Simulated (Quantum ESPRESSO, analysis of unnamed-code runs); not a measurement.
Records of electronic-structure calculations.

### AlN (P6_3mc):Mg_Al-H (0), modes by finite differences (Quantum ESPRESSO)

The cell holds 49 atoms: 23 Al, 24 N, 1 Mg and 1 H. Its edges and angles: a = 6.185 Å, b = 9.278 Å, c = 9.905 Å, α = 90.0°, β = 90.0°, γ = 120.0°. It derives from AlN. Nearest the centre at fractional (0.333, 0.444, 0.440): N12 at 0.25 Å, H49 at 1.30 Å, Mg34 at 1.83 Å, Al2 at 2.00 Å, Al10 at 2.00 Å, Al9 at 2.03 Å, N36 at 3.01 Å, N35 at 3.05 Å.

| Item | Value |
| --- | --- |
| method | Quantum ESPRESSO plane-wave DFT, LDA, GBRV 1.5 LDA potentials; relaxation of all atoms of a defect supercell at fixed charge in a uniform background (and 2 further levels or steps) |
| program | Quantum ESPRESSO 7.5 and analysis of the unnamed code runs 0.2.0 |
| settings of one run | cutoff 612.256 eV, 108 bands, valence Mg: 10.0, Al: 3.0, H: 1.0, N: 5.0 e, potential kinds Mg: us, Al: us, H: us, N: us, LDA form PZ81 |
| cost | 37 runs, 11 min in all on 4 MPI ranks of Arm Neoverse V1, shared host (the runs of this entry) |
| notes | The program’s warnings: negative rho. Limits: harmonic modes at zero temperature, one cell at the zone centre, and LDA’s own bond lengths, which move frequencies by a few per cent; hydrogen in a bridge or a short hydrogen bond is strongly anharmonic, and modes on the outer displaced atoms depend on the cut. |
| atoms displaced | 6 |
| highest modes | 3141, 1033, 989, 759 cm⁻¹ |
| highest mode lies on | H49, share 0.94 |

The highest mode lies at 3141 cm⁻¹, with a share of 0.94 on H49. In the relaxed cell the nearest neighbours of H49 are N12 at 1.05 Å, Al10 at 1.96 Å and Al2 at 2.00 Å.

[Hosts, paths, dates, database ids (printed as entryN), source tags and the programs' standing remarks are cut or masked in the printed files.]
